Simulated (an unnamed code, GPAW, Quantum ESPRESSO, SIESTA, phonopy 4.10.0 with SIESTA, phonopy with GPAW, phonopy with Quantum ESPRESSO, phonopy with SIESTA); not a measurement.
# SrTa3 (Pm-3m): frozen phonons in the unit cell, part 2 of 2

Wanted: relaxed cell and Γ modes of SrTa3 (Pm-3m), from more than one program.

Quantum ESPRESSO 7.5; DFT PBEsol, scalar-relativistic, plane waves, PseudoDojo norm-conserving pseudopotentials (first level; the others are named where they enter).

So far, highest optical zone-centre mode (no LO-TO term) (cm⁻¹): step 5 (force constants by phonopy, Quantum ESPRESSO PBEsol (own cell)) 187; step 8 (from forces to phonons, GPAW LDA (own cell)) 190.

The structure was built from a prototype and need not be the compound's stable phase.

### Step 10. Forces on displaced atoms, SIESTA PBEsol TZP

Strictly confined atomic orbitals (TZP) keep the basis small; forces then carry an error of the basis and a ripple from the real-space grid.

This step: DFT PBEsol, numerical atomic orbitals (TZP), PseudoDojo norm-conserving pseudopotentials converted to PSML (SIESTA 5.4.2).

File forces.py:

```python
import os
import numpy as np
from ase.io import read, write
from ase.units import Rydberg
from ase.calculators.siesta import Siesta
from ase.calculators.siesta.parameters import Species
from glob import glob

def calculator(label):
    return Siesta(label='siesta', directory=label, command='mpirun -n 4 siesta < PREFIX.fdf > PREFIX.out', xc='PBEsol', basis_set='TZP',
                  energy_shift=0.005 * Rydberg, mesh_cutoff=800 * Rydberg, spin='non-polarized', pseudo_path=os.path.abspath('pseudo'), symlink_pseudos=True,
                  species=[Species(symbol=e, basis_set='TZP', pseudopotential=e + '.psml') for e in ['Sr', 'Ta']],
                  fdf_arguments={'kgrid.MonkhorstPack': ['10 0 0 0.0', '0 10 0 0.0', '0 0 10 0.0'], 'SCF.DM.Tolerance': 1e-6, 'MaxSCFIterations': 200, 'SCF.MustConverge': True,
                                 'ElectronicTemperature': '0.1 eV', 'SCF.Mixer.Weight': 0.2, 'SCF.Mixer.History': 8, 'Diag.ParallelOverK': True,
                                 'Grid.CellSampling': ['0.5 0.5 0.0', '0.5 0.0 0.5', '0.0 0.5 0.5']})

forces = []
for name in sorted(glob('POSCAR-*')):
    atoms = read(name, format='vasp')
    atoms.calc = calculator(name.replace('POSCAR', 'disp'))
    forces.append(atoms.get_forces())
    print(name, 'energy', round(atoms.get_potential_energy(), 6), 'eV  largest force', round(float(abs(forces[-1]).max()), 5), 'eV/A', flush=True)
np.save('forces.npy', np.array(forces))
```

File POSCAR:

```
Sr Ta
 1.0000000000000000
     4.3659705999999980    0.0000000000000000    0.0000000000000000
     0.0000000000000000    4.3659705999999980    0.0000000000000000
     0.0000000000000000    0.0000000000000000    4.3659705999999980
 Sr  Ta 
   1   3
Direct
  0.0000000000000000  0.0000000000000000  0.0000000000000000
  0.0000000000000000  0.5000000000000000  0.5000000000000000
  0.5000000000000000  0.0000000000000000  0.5000000000000000
  0.5000000000000000  0.5000000000000000  0.0000000000000000
```

File displace.py:

```python
import phonopy
from phonopy.interface.calculator import read_crystal_structure, write_supercells_with_displacements

cell, info = read_crystal_structure('POSCAR', interface_mode='vasp')
ph = phonopy.Phonopy(cell, supercell_matrix=[1, 1, 1], primitive_matrix='P')
ph.generate_displacements(distance=0.02)
write_supercells_with_displacements('vasp', ph.supercell, ph.supercells_with_displacements)
ph.save('phonopy_disp.yaml')
print(len(ph.supercells_with_displacements), 'displaced supercells of', len(ph.supercell), 'atoms')
```

Started as:

```bash
python displace.py
python forces.py
```

Numbers from this step:

```
net force left over, by displaced cell : 7.00e-5, 5.00e-5 eV/Å
```

The largest force components lie between 0.11 and 0.29 eV/Å.

### Step 11. From forces to phonons, SIESTA PBEsol TZP

File phonons.py:

```python
import numpy as np
import phonopy

ph = phonopy.load('phonopy_disp.yaml', produce_fc=False, is_nac=False)
f = np.load('forces.npy')
ph.forces = f - f.mean(axis=1, keepdims=True)
ph.produce_force_constants()
ph.symmetrize_force_constants()
ph.run_qpoints([[0, 0, 0]])
print('THz', np.round(ph.qpoints.frequencies[0], 3))
ph.set_irreps([0, 0, 0], degeneracy_tolerance=0.05)
ph.show_irreps()
```

Started as:

```bash
python phonons.py
```

Numbers from this step:

```yaml
highest_optical_zone_centre_mode_no_lo_to_term: 237.3 cm⁻¹
lowest_optical_zone_centre_mode: -58.85 cm⁻¹
```

No LO-TO term; unit eigenvectors of the mass-weighted matrix. Modes at Γ, with each element's share of the kinetic energy (negative means imaginary):

| mode | frequency (cm⁻¹) | symmetry | Sr % | Ta % |
| --- | --- | --- | --- | --- |
| 1 | -58.9 | T1u | 7 | 93 |
| 2 | -58.9 | T1u | 7 | 93 |
| 3 | -58.9 | T1u | 7 | 93 |
| 4 | 0.0 | T1u | 14 | 86 |
| 5 | 0.0 | T1u | 14 | 86 |
| 6 | 0.0 | T1u | 14 | 86 |
| 7 | 108.9 | T2u | 0 | 100 |
| 8 | 108.9 | T2u | 0 | 100 |
| 9 | 108.9 | T2u | 0 | 100 |
| 10 | 237.3 | T1u | 79 | 21 |
| 11 | 237.3 | T1u | 79 | 21 |
| 12 | 237.3 | T1u | 79 | 21 |

Displacements in mode 2 (-58.9 cm⁻¹), the largest set to 1:
```
Sr1 -0.45 -0.03 -0.02
Ta2  1.00 -0.02 -0.02
Ta3 -0.39  0.06 -0.02
Ta4 -0.39 -0.02  0.04
```

Displacements in mode 12 (237.3 cm⁻¹), the largest set to 1:
```
Sr1  0.00 -0.01  1.00
Ta2  0.00  0.00 -0.25
Ta3  0.00  0.00 -0.25
Ta4  0.00  0.00  0.02
```

The highest optical mode goes from 187 cm⁻¹ in the first level to 237 cm⁻¹ in the same cell.

### Step 12. Side by side: Quantum ESPRESSO PBEsol PseudoDojo 56 (own cell) and SIESTA PBEsol TZP

Numbers from this step:

```yaml
root_mean_square_difference: 33.45 cm⁻¹
largest_difference: 50.13 cm⁻¹
```

Optical modes, paired by symmetry label. Frequencies side by side, by row:

| q (reciprocal lattice) | mode | Quantum ESPRESSO PBEsol PseudoDojo 56 (own cell) (cm⁻¹) | SIESTA PBEsol TZP (cm⁻¹) |
| --- | --- | --- | --- |
| 0 0 0 | 1 | -61.98 | -58.85 |
| 0 0 0 | 2 | -61.98 | -58.85 |
| 0 0 0 | 3 | -61.98 | -58.85 |
| 0 0 0 | 7 | 80 | 108.9 |
| 0 0 0 | 8 | 80 | 108.9 |
| 0 0 0 | 9 | 80 | 108.9 |
| 0 0 0 | 10 | 187.1 | 237.3 |
| 0 0 0 | 11 | 187.1 | 237.3 |
| 0 0 0 | 12 | 187.1 | 237.3 |

The largest difference on the solved modes is 50.1 cm⁻¹, 27 % of the first level's highest frequency, on a mode that goes from 187 to 237 cm⁻¹.

### Step 13. The ladder

Results are set side by side.

Optical modes at the zone centre, no LO-TO term. Levels:

| level | volume (Å³/atom) | highest (cm⁻¹) | median (cm⁻¹) | lowest optical (cm⁻¹) | imaginary modes |
| --- | --- | --- | --- | --- | --- |
| Quantum ESPRESSO PBEsol PseudoDojo 56 (own cell) | 20.81 | 187.1 | 80 | -62 | 3 |
| GPAW LDA 600 (own cell) | 20.24 | 189.6 | 78.2 | -68 | 3 |
| SIESTA PBEsol TZP | 20.81 | 237.3 | 108.9 | -58.9 | 3 |

The highest mode spans 187.1 to 237.3 cm⁻¹ over the rows.

### Step 14. Summary of results

```yaml
space_group_after_relaxation: Pm-3m
highest_and_lowest_optical_mode_quantum_espresso_pbesol_pseudodojo_56_own_cell: 187 and -62 cm⁻¹
highest_and_lowest_optical_mode_gpaw_lda_600_own_cell: 190 and -68 cm⁻¹
highest_and_lowest_optical_mode_siesta_pbesol_tzp: 237 and -59 cm⁻¹
highest_optical_zone_centre_mode_no_lo_to_term_first_level: 187.1 cm⁻¹
```

With Quantum ESPRESSO PBEsol the optical modes of SrTa3 at the zone centre run from 62i to 187 cm⁻¹, so the structure is a saddle point at this level. In the first level's cell, SIESTA PBEsol TZP misses Quantum ESPRESSO PBEsol PseudoDojo 56 by 18 % of its highest frequency (root mean square). Each in its own relaxed cell, GPAW LDA 600 misses Quantum ESPRESSO PBEsol PseudoDojo 56 by 2.1 % of its highest frequency (root mean square). GPAW LDA 600 (own cell) and SIESTA PBEsol TZP stand 18 % apart by the same measure. Imaginary modes count as negative numbers here; near zero a small change of the force constants moves a frequency far, so these shares overstate differences in soft modes and another measure could rank the levels otherwise. Every level has imaginary modes at the zone centre, so this structure is a saddle point. These are harmonic frequencies at zero temperature: anharmonic shifts and linewidths and thermal expansion are left out. Spin-orbit coupling is left out, which can matter for the heavy elements here. In a metal the frequencies hang on the k mesh and the smearing, most of all near Kohn anomalies. The runs are without spin polarisation, although the cell has an odd electron count or an open d or f shell, so a magnetic state was not tested. The unnamed code's run uses PAW files made for PBE under another functional. The structure is a hypothetical one, built on a prototype. The electrons are smeared by 0.1 eV in the forces, which acts like an electron temperature; in a metal or semimetal, modes can move by several per cent with it and with the k mesh.

[Host names and launcher messages were left out of these logs when they were recorded.]

[Logs are printed without paths, hosts, clocks, repeated set-up lines and the standing remarks that a program may print on its own settings, such as how far it seeks lower states.]

[Hosts, paths, dates, database ids (printed as entryN), source tags and the programs' standing remarks are cut or masked in the printed files.]
